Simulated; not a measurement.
# Ionisation potential and electron affinity of WO2 (2H monolayer), part 2 of 2

Aim: where the band edges of WO2 (2H monolayer) lie below the vacuum, level by level.

Density functionals and G0W0, plane waves, PAW, Coulomb interaction cut off across the vacuum. Known limits of the many-body steps: not at the basis limit; coarse mesh for a sheet; no spin-orbit coupling.

So far. Step 4 (PBE0, 6×6×1 mesh): The gap stands +1.33 eV against PBEsol. Step 5 (G0W0@PBEsol, 74 bands, 6×6×1 mesh): The gap on the mesh goes from 1.43 eV to 2.75 eV, a correction of +1.32 eV. Between the two edge states, bare exchange in place of the xc potential would open the gap by 6.03 eV, and correlation takes back 4.71 eV.

**6. G0W0@PBEsol, 185 bands, 6×6×1 mesh**

Level of this step: G0W0 on PBEsol, plane waves, PAW; PAW set soft_1.

Bands and screening cutoff are moved together, since each hides the error of the other.

The input, input.yaml:

```yaml
crystal:
  lattice:
    - [2.8079840141, 0.0, 0.0]
    - [-1.4039920071, 2.4317854897, 0.0]
    - [0.0, 0.0, 28.1]
  atoms:
    - { symbol: W, position: [0.3333333333, 0.6666666667, 0.5] }
    - { symbol: O, position: [0.6666666667, 0.3333333333, 0.543690874] }
    - { symbol: O, position: [0.6666666667, 0.3333333333, 0.456309126] }
  periodic: [true, true, false]
kpoints:
  mp_grid: { grid: [6, 6, 1] }
hamiltonian:
  xc: pbesol
  pseudopotentials: { kind: paw, paw: { folder: soft_1 }, xc_functional: pbe }
scf:
  occupations: { method: fixed }
gw:
  n_empty_bands: 172
  ecut_chi: 54.0
  qp_bands: [v2, c2]
  qp_kpoints: band_edges
  screening: { model: contour_deformation }
```

Run with:

```sh
$ dft run input.yaml --threads 4 --pin off --max-ram 17510MiB --backend cpu --events-out ev --progress --plain --runs-dir out
```

Numbers of over 12 decimals in the logs are rounded to 6 here.

The program printed:

```text
[...]
Crystal: 3 atoms, lattice volume = 191.878 Å³
Basis set: ecut = 420 eV, 3777 PW (Γ)
Bands: 17, of which v1, the nominal top of the filled ones, is band 13 counted from 1 (12 counted from 0)
Symmetry: 12 space group operations
[...]
k-points: 7 of 36 (time reversal used)
[...]
1    15     -3.8694   -17.3236    -3.4522   -21.9422  0.7402    -2.6505    -2.7030  root
[...]
6    12    -10.3161   -26.6525     5.3345   -20.9560  0.6929   -10.6830   -10.6781  root
     6    13     -7.9494   -22.0520     1.6228   -20.4730  0.7511    -7.9056    -7.9055  root
     6    14     -4.8825   -17.3664    -3.3466   -21.8656  0.7556    -3.6848    -3.7299  root
     6    15     -1.7226   -17.1611    -5.6416   -24.0686  0.6995    -0.3711    -0.4565  root
[key lines of the parts left out:]
SCF converged after 9 iterations
Free energy (F): -11380.222976 eV
Fermi energy:    -6.316614 eV
```

The job ended after 54 s (4 threads of Arm Neoverse N1, shared host; peak memory 1.1 GiB).

This step gave:

* bands summed: 185
* plane waves in the screening matrix: 183
* G0W0 gap on the mesh: 2.562 eV
* k of the valence top: 0, 0, 0
* k of the conduction bottom: 0.3333, 0.3333, 0
* starting gap on the mesh: 1.434 eV
* least direct G0W0 gap on the computed points: 3.162 eV

Against the run with 6×6×1 mesh, 61 empty bands, screening to 27 eV, PAW set soft_1 files, the gap moves by −0.19 eV.

**7. G0W0@PBEsol, 385 bands, 6×6×1 mesh**

input.yaml: that of step 6 with these lines changed.

```diff
@@ -17,5 +17,6 @@
   occupations: { method: fixed }
+  convergence: { dr2_threshold: 1.0e-10 }
 gw:
-  n_empty_bands: 172
-  ecut_chi: 54.0
+  n_empty_bands: 372
+  ecut_chi: 90.0
   qp_bands: [v2, c2]
```

The program printed:

```text
[...]
Crystal: 3 atoms, lattice volume = 191.878 Å³
Basis set: ecut = 420 eV, 3777 PW (Γ)
Bands: 17, of which v1, the nominal top of the filled ones, is band 13 counted from 1 (12 counted from 0)
Symmetry: 12 space group operations
[...]
k-points: 7 of 36 (time reversal used)
[...]
1    15     -3.8695   -17.3237    -3.6501   -21.9422  0.7347    -2.8691    -2.9011  root
[...]
6    12    -10.3162   -26.6526     5.2339   -20.9560  0.6880   -10.7870   -10.7788  root
     6    13     -7.9495   -22.0519     1.3754   -20.4730  0.7465    -8.1539    -8.1530  root
     6    14     -4.8826   -17.3664    -3.5864   -21.8656  0.7502    -3.9456    -3.9698  root
     6    15     -1.7227   -17.1610    -5.8312   -24.0686  0.6968    -0.5929    -0.6464  root
[key lines of the parts left out:]
SCF converged after 11 iterations
Free energy (F): -11380.222976 eV
Fermi energy:    -6.316725 eV
```

The job ended after 3.5 min (4 threads; peak memory 2.5 GiB).

Numbers from this step:

```yaml
bands_summed: 385
plane_waves_in_the_screening_matrix: 367
g0w0_gap_on_the_mesh: 2.537 eV
k_of_the_valence_top: 0, 0, 0
k_of_the_conduction_bottom: 0.3333, 0.3333, 0
starting_gap_on_the_mesh: 1.434 eV
least_direct_g0w0_gap_on_the_computed_points: 3.174 eV
```

Against the run with 6×6×1 mesh, 172 empty bands, screening to 54 eV, PAW set soft_1 files, the gap moves by −0.02 eV.

**8. G0W0@PBEsol, 696 bands, 6×6×1 mesh**

input.yaml: that of step 7 with these lines changed.

```diff
@@ -17,6 +17,5 @@
   occupations: { method: fixed }
-  convergence: { dr2_threshold: 1.0e-10 }
 gw:
-  n_empty_bands: 372
-  ecut_chi: 90.0
+  n_empty_bands: 683
+  ecut_chi: 135.0
   qp_bands: [v2, c2]
```

The program printed:

```text
[...]
Crystal: 3 atoms, lattice volume = 191.878 Å³
Basis set: ecut = 420 eV, 3777 PW (Γ)
Bands: 17, of which v1, the nominal top of the filled ones, is band 13 counted from 1 (12 counted from 0)
Symmetry: 12 space group operations
[...]
k-points: 7 of 36 (time reversal used)
[...]
1    15     -3.8694   -17.3236    -3.8220   -21.9422  0.7313    -3.0528    -3.0729  root
[...]
6    12    -10.3161   -26.6525     5.0702   -20.9560  0.6859   -10.9579   -10.9424  root
     6    13     -7.9494   -22.0520     1.1891   -20.4730  0.7444    -8.3427    -8.3392  root
     6    14     -4.8825   -17.3664    -3.7508   -21.8656  0.7469    -4.1189    -4.1341  root
     6    15     -1.7226   -17.1611    -5.9787   -24.0686  0.6948    -0.7578    -0.7937  root
[key lines of the parts left out:]
SCF converged after 9 iterations
Free energy (F): -11380.222976 eV
Fermi energy:    -6.316614 eV
```

It took 14 min on 4 threads; peak memory 5.7 GiB.

Numbers from this step:

```
bands summed                                 : 696
plane waves in the screening matrix          : 707
G0W0 gap on the mesh                         : 2.559 eV
k of the valence top                         : 0, 0, 0
k of the conduction bottom                   : 0.3333, 0.3333, 0
starting gap on the mesh                     : 1.434 eV
least direct G0W0 gap on the computed points : 3.185 eV
```

Against the run with 6×6×1 mesh, 372 empty bands, screening to 90 eV, PAW set soft_1 files, the gap moves by +0.02 eV.

**9. Edges on one scale**

Energies in eV below the vacuum level of the top face. Times are wall times on 4 threads of Arm Neoverse N1, shared host, good to a factor of about two.

```tsv
level	mesh	ionisation potential	electron affinity	difference	time
PBEsol	9×9×1	6.32	4.88	1.43	5.5 s
HSE06	6×6×1	6.96	4.88	2.08	42 s
PBE0	6×6×1	7.31	4.54	2.76	40 s
G0W0@PBEsol, 74 bands	6×6×1	6.13	3.38	2.75	16 s
G0W0@PBEsol, 185 bands	6×6×1	6.29	3.73	2.56	54 s
G0W0@PBEsol, 385 bands	6×6×1	6.51	3.97	2.54	3.5 min
G0W0@PBEsol, 696 bands	6×6×1	6.69	4.13	2.56	14 min
```

**10. What came out**

```yaml
pbesol: IP 6.32 eV, EA 4.88 eV
hse06: IP 6.96 eV, EA 4.88 eV
pbe0: IP 7.31 eV, EA 4.54 eV
g0w0_pbesol_696_bands_short_of_the_band_limit: IP 6.69 eV, EA 4.13 eV
estimated_g0w0_limit: IP 6.92 eV, EA 4.34 eV
known_limits: not at the basis limit; coarse mesh for a sheet; no spin-orbit coupling
```

In words: From 74 to 696 bands the ionisation potential grows by +0.56 eV while the gap changes by −0.19 eV. A line in one over the bands estimates limits of 6.92 eV and 4.34 eV; the pair below gives 6.71 eV for the first, so the estimate is still climbing and is likely low. Against PBEsol, G0W0 at that limit moves the valence edge by −0.61 eV and the conduction edge by +0.54 eV. Absolute G0W0 levels, the valence edge above all, usually converge more slowly with bands than the gap, and all values hold for this one mesh. The mesh in the plane is coarse for a sheet; gap and any exciton binding can still move on denser ones. The many-body steps are scalar-relativistic: spin-orbit coupling is not in them.

[Paths, hosts, dates, memory and timing lines, banners, echoed tables and standing remarks are left out of the program output.]

[Logs are printed without paths, hosts, clocks, repeated set-up lines and the standing remarks that a program may print on its own settings, such as how far it seeks lower states.]

[Runs of the session that timed out or met a known fault of the program may be left out.]

[Cells called generated may have been cut or substituted from an entry of the Crystallography Open Database or the Materials Project.]

[Hosts, paths, dates, database ids (printed as entryN), source tags and the programs' standing remarks are cut or masked in the printed files.]
